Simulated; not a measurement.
Entries from a set of simulations; values are calculated unless marked as measured.

### TlCl (model cell, started as layered BN type): from the cell to its phonons

The structure is hexagonal, space group P6_3/mmc (No. 194). Conventional cell: a = 5.348 Å, b = 5.348 Å, c = 6.305 Å, α = 90.00°, β = 90.00°, γ = 120.00°. Nearest to Tl lie 5 Cl at 3.09 to 3.15 Å. Nearest to Cl lie 5 Tl at 3.09 to 3.15 Å. Farther neighbours and most contacts between anions are not listed.

```yaml
method: DFT PBEsol, scalar-relativistic, plane waves, PAW
program: unnamed code
settings_of_one_run: cutoff 420 eV, 6×6×4 k-mesh, 2×2×1 q-mesh, fixed occupations
cost: 5 runs, 4.9 min in all on 4 threads of Arm Neoverse V2, shared host (the runs of this entry)
notes: The structure was built from a prototype and need not be the compound’s stable phase. The program’s warnings: phonon interpolation lacks quadrupole term and vibrations at or below zero. The q mesh is too sparse to interpolate, so only the solved wavevectors are given. The program warns that the interpolation holds no quadrupole term, so branches close to Γ can be off in this crystal. Spin-orbit coupling is left out, which can matter for the heavy elements here. The starting cell was built on a prototype and not taken from a measurement, so the phase need not exist. With the macroscopic field of the longitudinal modes the top of the zone-centre spectrum lies at 161 cm⁻¹, against 104 cm⁻¹ without it. With the field response the log warns that the k mesh is coarse for the force constants too, so the frequencies may not be converged. These are harmonic frequencies at zero temperature: anharmonic shifts, linewidths and thermal expansion are left out.
space_group_after_relaxation_within_0p01_a: P6_3/mmc
volume_per_atom: 39.1 Å³
gap_on_the_k_mesh: 3.15 eV
highest_optical_mode_at_the_zone_centre_no_lo_to_term: 104 cm⁻¹
top_of_the_zone_centre_spectrum_with_the_field: 161 cm⁻¹
lowest_optical_zone_centre_mode: 20.6 cm⁻¹
mean_high_frequency_dielectric_constant: 3.55
mean_static_dielectric_constant: 11.0
largest_born_charge_third_of_the_trace: 1.64 e
lowest_mode_on_the_q_mesh_acoustic_modes_at_gamma_apart: 5.5 cm⁻¹
imaginary_modes_on_the_2x2x1_q_mesh: none
```

The structure is a minimum as far as tested: no mode is imaginary at the 2 irreducible wavevectors of the 2×2×1 mesh, and the softest away from the acoustic zeros lies at 6 cm⁻¹. Without the field, the optical modes at Γ span 21 to 104 cm⁻¹.

[Logs are printed without paths, hosts, clocks, repeated set-up lines and the standing remarks that a program may print on its own settings, such as how far it seeks lower states.]

[Hosts, paths, dates, database ids (printed as entryN), source tags and the programs' standing remarks are cut or masked in the printed files.]
